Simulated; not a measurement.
Computed results, one entry a study.

### I(V) of Re(0001) / 5.5 Å vacuum / Tc(0001)

The cell holds 23 atoms: 11 Re and 12 Tc. Cell: a = 2.761 Å, b = 2.761 Å, c = 65.617 Å, α = 90.0°, β = 90.0°, γ = 120.0°. It derives from Re and Tc. Regions: left lead, 11 atoms (11 Re); right lead, 12 atoms (12 Tc). Vacuum lies along c.

```
method                    : plane-wave DFT, PBEsol, PAW files; density and current solved under bias between two reservoirs (Landauer), atoms on ideal sites; PAW set dft+soft_1 (and 1 further level or step)
program                   : unnamed code
settings of one run       : cutoff 500 eV, 8×8×1 k-mesh, Fermi-Dirac occupations, smearing width 0.1 eV, left face Re(0001), right face Tc(0001), gap 5.5 A, plane to plane, PAW set dft+soft 1
cost                      : 2 runs, 48 min in all on 4 threads of Arm Neoverse V1, shared host (the runs of this entry)
notes                     : The program’s warnings: xc potential rough in thin density. Spin-orbit coupling is left out, which matters for Re.
conductance at 0 V        : 5.0e13 S/m²
current density at -1 V   : -4.19e13 A/m²
current density at -0.5 V : -2.31e13 A/m²
current density at 0.5 V  : 2.42e13 A/m²
current density at 1 V    : 6.16e13 A/m²
voltage drop at 1 V       : 0.957 V
```

The junction passes 6.2e13 A/m² at 1 V and has a conductance of 5.0e13 S/m² at 0 V. With 0.043 G0 per surface cell the junction is in the tunnelling regime.

[Logs are printed without paths, hosts, clocks, repeated set-up lines and the standing remarks that a program may print on its own settings, such as how far it seeks lower states.]

[Hosts, paths, dates, database ids (printed as entryN), source tags and the programs' standing remarks are cut or masked in the printed files.]
